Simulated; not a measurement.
# Electron scattering at the Σ3 (111) boundary in fcc Au with Sn (substitutional), part 2 of 2

Aim: the relaxed structure and the specific resistance of the Σ3 (111) boundary in fcc Au with Sn (substitutional).

unnamed code; plane-wave DFT, PBE, PAW files; relaxation of a bicrystal slab with its lowest layers held; PAW set soft_1 (the session's first sound run).

So far. Step 2 (Relaxing the bicrystal): The largest force component on a free atom ends at 0.0095 eV/Å, under the tolerance of 0.03, after 7 steps.

### Step 3. Transmission across the boundary

Bulk layers of each grain are laid under and over the relaxed boundary, and a lead is named in the middle of each, away from the free faces. The mesh across the current, 26×26, is finer than the density's, because channels open and close sharply across the zone. Energies from -0.1 to 0.1 eV in steps of 0.05 eV are too few for the program's thermal sum, so it prints no conductance; for a metal the transmission near the Fermi level serves, at a fraction of the cost.

This step: plane-wave DFT, PBE, PAW files; ballistic transport by layer matching (Landauer), zero bias; boundary relaxed in a short slab, bulk layers laid on; PAW set soft_1.

System of this step: Σ3 (111) boundary in fcc Au with Sn (substitutional). The cell holds 38 atoms: 37 Au and 1 Sn. Cell: a = 5.768 Å, b = 2.884 Å, c = 51.176 Å, α = 90.0°, β = 90.0°, γ = 120.0°. It derives from Au. Regions: lower grain, 16 atoms (16 Au); boundary, 10 atoms (9 Au and 1 Sn); upper grain, 12 atoms (12 Au). Vacuum lies along c.

The input, input.yaml:

```yaml
crystal:
  lattice:
    - [5.7675164608, 0.0, 0.0]
    - [-1.4418791152, 2.4974078859, 0.0]
    - [0.0, 0.0, 51.1762277861]
  atoms:
    - { symbol: Au, position: [-1.6666666666, -6.6666666666, 0.0781612904] }
    - { symbol: Au, position: [-1.1666666666, -6.6666666666, 0.0781612904] }
    - { symbol: Au, position: [-1.5, -6.0, 0.1241705184] }
    - { symbol: Au, position: [-1.0, -6.0, 0.1241705184] }
    - { symbol: Au, position: [-1.3333333333, -5.3333333333, 0.1701797465] }
    - { symbol: Au, position: [-0.8333333333, -5.3333333333, 0.1701797465] }
    - { symbol: Au, position: [-1.1666666666, -4.6666666666, 0.2161889745] }
    - { symbol: Au, position: [-0.6666666666, -4.6666666666, 0.2161889745] }
    - { symbol: Au, position: [-1.0, -4.0, 0.2621982026] }
    - { symbol: Au, position: [-0.5, -4.0, 0.2621982026] }
    - { symbol: Au, position: [-0.8333333333, -3.3333333333, 0.3082074307] }
    - { symbol: Au, position: [-0.3333333333, -3.3333333333, 0.3082074307] }
    - { symbol: Au, position: [-0.6666666666, -2.6666666666, 0.3542166587] }
    - { symbol: Au, position: [-0.1666666666, -2.6666666666, 0.3542166587] }
    - { symbol: Au, position: [-0.5, -2.0, 0.4002258868] }
    - { symbol: Au, position: [0.0, -2.0, 0.4002258868] }
    - { symbol: Au, position: [0.6666666667, 0.6666666667, 0.4462351148] }
    - { symbol: Au, position: [0.1666666667, 0.6666666667, 0.4462351148] }
    - { symbol: Au, position: [0.8304298865, 0.3304298865, 0.4941389927] }
    - { symbol: Au, position: [0.3315416626, 0.3315416626, 0.4949460323] }
    - { symbol: Sn, position: [0.0028940965, 0.0028940965, 0.546180438] }
    - { symbol: Au, position: [0.505210511, 0.005210511, 0.545449535] }
    - { symbol: Au, position: [0.8278635953, 0.3278635953, 0.597894732] }
    - { symbol: Au, position: [0.3302538844, 0.3302538844, 0.5966485893] }
    - { symbol: Au, position: [0.6669388771, 0.6669388771, 0.6460723377] }
    - { symbol: Au, position: [0.1687551496, 0.6687551496, 0.6454943449] }
    - { symbol: Au, position: [-0.4988196533, -1.9988196533, 0.6917925693] }
    - { symbol: Au, position: [0.0011803467, -1.9988196533, 0.6917925693] }
    - { symbol: Au, position: [-0.66548632, -2.66548632, 0.7378017974] }
    - { symbol: Au, position: [-0.16548632, -2.66548632, 0.7378017974] }
    - { symbol: Au, position: [-0.8321529867, -3.3321529867, 0.7838110255] }
    - { symbol: Au, position: [-0.3321529867, -3.3321529867, 0.7838110255] }
    - { symbol: Au, position: [-0.9988196533, -3.9988196533, 0.8298202535] }
    - { symbol: Au, position: [-0.4988196533, -3.9988196533, 0.8298202535] }
    - { symbol: Au, position: [-1.16548632, -4.66548632, 0.8758294816] }
    - { symbol: Au, position: [-0.66548632, -4.66548632, 0.8758294816] }
    - { symbol: Au, position: [-1.3321529867, -5.3321529867, 0.9218387096] }
    - { symbol: Au, position: [-0.8321529867, -5.3321529867, 0.9218387096] }
kpoints:
  mp_grid: { grid: [10, 10, 1] }
hamiltonian:
  xc: pbe
  pseudopotentials: { kind: paw, paw: { folder: soft_1 } }
scf:
  occupations: { method: fermi_dirac, width: 0.1 }
output:
  transmission:
    leads: [[10, 12], [28, 30]]
    kmesh: [26, 26]
    e_range: [-0.1, 0.1]
    de: 0.05
  write_potential: true
  write_density: true
  volumetric_format: npy
  elf: true
```

Launch:

```bash
> dft run input.yaml --threads 4 --pin off --max-ram 15360MiB --backend cpu --events-out ev --progress --plain --runs-dir out
```

Numbers of over 12 decimals in the logs are rounded to 6 here.

Output:

```text
[...]
Crystal: 38 atoms, lattice volume = 737.134 Å³
Basis set: ecut = 420 eV, 14467 PW (Γ)
Bands: 431, of which v1, the nominal top of the filled ones, is band 359 counted from 1 (358 counted from 0)
Symmetry: 2 space group operations
[...]
k-points: 36 of 100 (time reversal used)
[...]
SCF iter   1: F=—  HF=-492626.699676 eV  |F-HF|=—  |Δ(HF+E_count)|=         —  Δρ=6.35e-2  dr2=3.98e1  ethr=3.10e-3  ⟨swp⟩=5.0  Hψ=48837  notcnv=0  defer=1377
[...]
SCF iter  10: F=-492617.035186 eV  HF=-492617.035186 eV  |F-HF|=4.89e-9  |Δ(HF+E_count)|=   2.40e-8  Δρ=1.18e-6  dr2=1.42e-8  ethr=1.39e-11  ⟨swp⟩=12.5  Hψ=69743  notcnv=0
SCF 1 converged in 10 iterations: F = -492617.035186 eV  dr2 = 1.42e-8
[...]
transmission: 767 of 7644 steps passed
transmission: 1531 of 7644 steps passed
[...]
transmission: 7644 of 7644 steps passed
WARN: The output density's exchange-correlation potential varies sharply where the density is thin. Do not read a vacuum level from v_tot or v_xc, or from such a field of the output density. On a cell that repeats whose density bears no net charge and no dipole along the vacuum's axis use v_es (v_loc + v_h of the components); under efield.dipole_correction with no amplitude use v_es + v_field, which holds any externa [...]
SCF converged after 10 iterations
Free energy (F): -492617.035186 eV
[...]
Internal energy: -492616.650722 eV  (E = F + TS)
E sigma→0 (E₀):  -492616.842954 eV
Entropy (-TS):   -0.384464 eV (-10.117 meV/atom)
Fermi energy:    17.443955 eV
[...]
--- Band table (eV; the first three rows and the last of 36) ---
  k-point 0: bands = [... 355 lower, 15.9393, 15.9400, 16.4855, 16.7376, 16.9151, 17.0331, 17.0781, 17.2892, ... 68 higher]
  k-point 1: bands = [... 355 lower, 16.6713, 17.0128, 17.0536, 17.0982, 17.2511, 17.3360, 17.4443, 17.5525, ... 68 higher]
  k-point 2: bands = [... 355 lower, 17.1948, 17.2529, 17.2752, 17.3486, 17.4169, 17.5815, 17.7035, 17.8169, ... 68 higher]
  k-point 35: bands = [... 355 lower, 18.0349, 18.2238, 18.2779, 18.6532, 18.6875, 18.8924, 18.9908, 19.4362, ... 68 higher]
--- Transmission ---
  basis      : 125 plane waves across, 39 finite elements along
  points     : 196, standing for a mesh of 26 x 26
  energies   : 5 from -0.100000 to 0.100000 eV about the Fermi level, 0.050000 eV apart; the leads are filled to 0.000000 eV, and channels, transmission and decay are at 0.000000 eV
  crystal 0  : Au2, at the sites [10, 12], period 2.3546 Å, over 21.19 Å; its Hamiltonian steps by up to 6.2 meV
    offset         : up to 0.0000 Å between an atom of the period and one for which it stands
    channels       : 1.602071e0 a spin
    conductance    : none, the energies end too early or step too widely for 300 K: set another output.transmission.e_range or a lower de, or, where they end at an eighth of basis.ecutwfc, a higher one
[...]
channels       : 1.602071e0 a spin
[...]
junction   : crystal 0 to crystal 1, 13.90 to 39.63 Å
    transmission   : 1.192745e0 a spin
[...]
```

It took 23 min on 4 threads of Arm Neoverse V1, shared host; peak memory 14 GiB.

The column dr2 measures how far the density is from self-consistency, as an energy; F and HF (Harris–Foulkes) agree once it is small.

This step gave:

```
free energy                                    : -492617.0352 eV
energy at zero smearing                        : -492616.8430 eV
Fermi energy                                   : 17.44 eV
cell area                                      : 14.40 Å²
transmission per spin nearest the Fermi level  : 1.193
open channels per spin nearest the Fermi level : 1.602
open channels per spin, upper lead             : 1.602
step of the lead's potential                   : 6.2 meV
step of the upper lead's potential             : 17.9 meV
```

Per spin. Transmission, zone mean against energy, zero at the Fermi level:

```
energy (eV)  transmission, zone mean
    -0.1000                     1.17
    -0.0500                     1.18
     0.0000                     1.19
     0.0500                     1.21
     0.1000                     1.21
```

Per spin. The open channels, zone mean, lead = upper lead by energy, zero at the Fermi level:

```
energy (eV)  open channels, zone mean, lead = upper lead
    -0.1000                                         1.57
    -0.0500                                         1.57
     0.0000                                         1.60
     0.0500                                         1.61
     0.1000                                         1.60
```

Transmission over k1 and k2. At 0.0000 eV from the Fermi level.

Ten even steps from '0' (0.00) to '9' (1.87):
```
44444443055675657655034444
44444430455569888965554034
24444422555559776779555552
44555554444254688888645244
44551015544447888888888744
55555505555558898888888988
98555553555558999888888899
99985550305558999988888889
99999744232447999998888888
89999973411143799999888888
88899876252125267899888888
88888876313545313678888888
88888887531254521357888888
88888888763135453136788888
88888889987625212526789988
88888889999973411143799999
98888888999997442324479999
99888888899998555030555899
99988888889998555553555558
58898888888988555555055555
44478888888887444455101554
44425468888864524444555554
22555559776779555552244444
44304555698889655540344444
44444305567565765503444444
77777765212333332125677777
```
Columns: k1 (b1) from -0.5 to 0.462; rows upwards: k2 (b2) from -0.5 to 0.462.

Open channels over k1 and k2. At 0.0000 eV from the Fermi level.

Values, 12 rows by 16 columns, each cell a mean:
```
1.00 1.00 1.00 1.00 1.00 1.00 1.11 1.79 2.00 2.00 2.00 1.43 1.07 1.00 1.00 1.00
1.00 1.00 1.00 1.00 1.00 1.00 1.00 1.62 2.00 2.00 2.00 2.00 1.97 1.62 1.22 1.06
1.51 1.20 1.00 1.00 1.00 1.00 1.00 1.62 2.00 2.00 2.00 2.00 2.00 2.00 2.00 1.81
2.00 1.96 1.77 1.34 1.09 1.00 1.00 1.62 2.00 2.00 2.00 2.00 2.00 2.00 2.00 2.00
2.00 2.00 2.00 2.00 1.89 1.46 1.00 1.38 1.76 2.00 2.00 2.00 2.00 2.00 2.00 2.00
2.00 2.00 2.00 2.00 2.00 1.54 1.00 1.00 1.03 1.15 1.54 1.96 2.00 2.00 2.00 2.00
2.00 2.00 2.00 2.00 2.00 2.00 1.89 1.54 1.08 1.02 1.00 1.92 2.00 2.00 2.00 2.00
2.00 2.00 2.00 2.00 2.00 2.00 2.00 2.00 2.00 1.23 1.00 1.36 1.70 1.92 2.00 2.00
2.00 2.00 2.00 2.00 2.00 2.00 2.00 2.00 2.00 1.23 1.00 1.00 1.00 1.14 1.41 1.77
1.23 1.59 1.86 2.00 2.00 2.00 2.00 2.00 2.00 1.23 1.00 1.00 1.00 1.00 1.00 1.00
1.00 1.00 1.08 1.30 1.64 2.00 2.00 2.00 2.00 1.23 1.00 1.00 1.00 1.00 1.00 1.00
1.46 1.46 1.46 1.46 1.47 1.75 2.00 2.00 2.00 1.87 1.46 1.46 1.46 1.46 1.46 1.46
```
Columns: k1 (b1) from -0.5 to 0.462; rows upwards: k2 (b2) from -0.5 to 0.462.

Valence density in the ca plane at fractional y = 0.000, with atoms of Au and Sn within 0.2 Å of it. It is the smooth field of the valence electrons, not physical close to the nuclei.

Values in units of 1e0 e/Å³, 8 rows by 16 columns, each cell a mean:
```
5.8 2.7 0.3 0.3 0.1 0.3 0.2 1.5 4.4 0.3 0.3 0.2 0.2 0.3 0.5 6.1
0.5 0.3 0.6 1.0 0.3 1.2 0.4 0.2 0.4 0.2 0.9 0.7 0.4 1.1 0.3 0.5
1.1 0.6 0.5 0.7 0.3 0.9 0.3 0.6 1.2 0.2 0.8 0.6 0.3 0.9 0.3 1.2
8.1 3.7 0.2 0.2 0.1 0.2 0.2 3.6 8.5 0.4 0.2 0.2 0.1 0.2 0.6 8.7
5.9 2.7 0.3 0.3 0.1 0.3 0.2 2.5 5.7 0.4 0.3 0.2 0.2 0.3 0.5 6.2
0.5 0.3 0.6 1.0 0.3 1.1 0.4 0.3 0.5 0.2 1.0 0.6 0.4 1.2 0.3 0.5
1.1 0.6 0.5 0.7 0.2 0.9 0.3 0.4 0.8 0.2 0.8 0.5 0.3 0.9 0.3 1.2
8.1 3.7 0.2 0.2 0.1 0.2 0.2 2.2 6.7 0.3 0.2 0.2 0.1 0.2 0.6 8.7
```
Columns run along c (16.0 Å, from fractional 0.39 to 0.70 of the cell), rows up along a (5.8 Å). Atoms in or near the plane, at fractional coordinates: Au at (0.40, 0.50), Au at (0.40, 0.00), Sn at (0.55, 0.00), Au at (0.55, 0.51), Au at (0.69, 0.50), Au at (0.69, 0.00).

ELF in the ca plane at fractional y = 0.000, with atoms of Au and Sn within 0.2 Å of it. It is the smooth field of the valence electrons, not physical close to the nuclei.

Ten even steps from '0' (0.00) to '9' (0.79), each cell a mean:
```
67865222222112222223310023322222111222224678
56653223332222333223332233223332212333223456
33332234443223444322333332234443222444322333
22222234553223455322233332234554323455422222
33332234443223444322334432224443222444322334
56653223332222333222456643223333212333223466
68865222222112222223578753222222111222224678
68975322221111222223579864222222111222224689
56764222222112222223467653222222112222223567
44543223433222343222345432223433222343322345
22222234543223454322233332234554223455322222
22222234543223454322333332234554223455322223
45543223433223343322333333233443222343322345
56764222222112222223310123322222112222223567
68975322221111222233300013322222111222224689
```
Columns run along c (16.0 Å, from fractional 0.39 to 0.70 of the cell), rows up along a (5.8 Å). Atoms in or near the plane, at fractional coordinates: Au at (0.40, 0.50), Au at (0.40, 0.00), Sn at (0.55, 0.00), Au at (0.55, 0.51), Au at (0.69, 0.50), Au at (0.69, 0.00).

Electrostatic potential energy in the ca plane at fractional y = 0.000, with atoms of Au and Sn within 0.2 Å of it. With pseudopotentials it is smooth inside the atoms' cores, unlike the true potential.

Ten even steps from '0' (-31 eV) to '9' (21 eV), each cell a mean:
```
10005999999999999998459746999999999999997200
52247998889999888998744358999889999988998522
87789987568998657899877789997667999756899877
99999986457997545899998899996446898645799999
87789987568998657899976789997557999766899877
52247998889999888999631258999889999988998522
10015999999999999998400027999999999999997200
10004899999999999998300027999999999999996100
30026999999999999998510148999999999999997310
75468998778999877999865589998778999877899754
98899986458998645899998899986457998645799998
98899986458998645899988899986457998645899988
75468998778999777999854578998778999877899754
30026999999999999998547547999999999999997300
10004899999999999997479946999999999999996100
```
Columns run along c (16.0 Å, from fractional 0.39 to 0.70 of the cell; values clipped at the 3rd and 97th percentile), rows up along a (5.8 Å). Atoms in or near the plane, at fractional coordinates: Au at (0.40, 0.50), Au at (0.40, 0.00), Sn at (0.55, 0.00), Au at (0.55, 0.51), Au at (0.69, 0.50), Au at (0.69, 0.00).

Over the solved energies the transmission per spin lies between 1.17 and 1.21, out of 1.59 channels of the lead on average (up to 1.61).

### Step 4. Specific resistance

This step: plane-wave DFT, PBE, PAW files; ballistic transport by layer matching (Landauer), zero bias; specific resistance of the boundary; PAW set soft_1.

This step gave:

```
area resistance                      : 0.3912 fΩ m²
T over the leads' mean channel count : 0.7494
```

Averaged over the energies near the Fermi level, 74.9 % of the channels pass, which makes 0.391 fΩ m².

By hand, with T and the leads' channels N averaged over the energies near the Fermi level: RA = A (h/2e²)(1/T − ½[1/N₁ + 1/N₂]) = 14.40×10⁻²⁰ m² × 12 906 Ω × (1/1.191 − ½[1/1.590 + 1/1.590]) = 0.391 fΩ m².

### Step 5. Summary of results

| Item | Value |
| --- | --- |
| specific resistance of the boundary | 0.391 fΩ m² |
| share of channels that pass | 0.749 |

What this shows: The boundary has a specific resistance of 0.39 fΩ m². The boundary reflects 25 % of the channels; 0.39 fΩ m² is 3.9×10⁻¹² Ω·cm². That equals the resistance of 17 nm of bulk Au at 300 K (measured 2.271 µΩ cm, CRC Handbook of Chemistry and Physics, 84th ed., 2003, Electrical Resistivity of Pure Metals). One Sn in 14.4 Å² of boundary is a high coverage. One starting structure was relaxed; another shift or atom count at the boundary may lie lower. Spin-orbit coupling is left out, which matters for Au.

[Logs are printed without paths, hosts, clocks, repeated set-up lines and the standing remarks that a program may print on its own settings, such as how far it seeks lower states.]

[Hosts, paths, dates, database ids (printed as entryN), source tags and the programs' standing remarks are cut or masked in the printed files.]
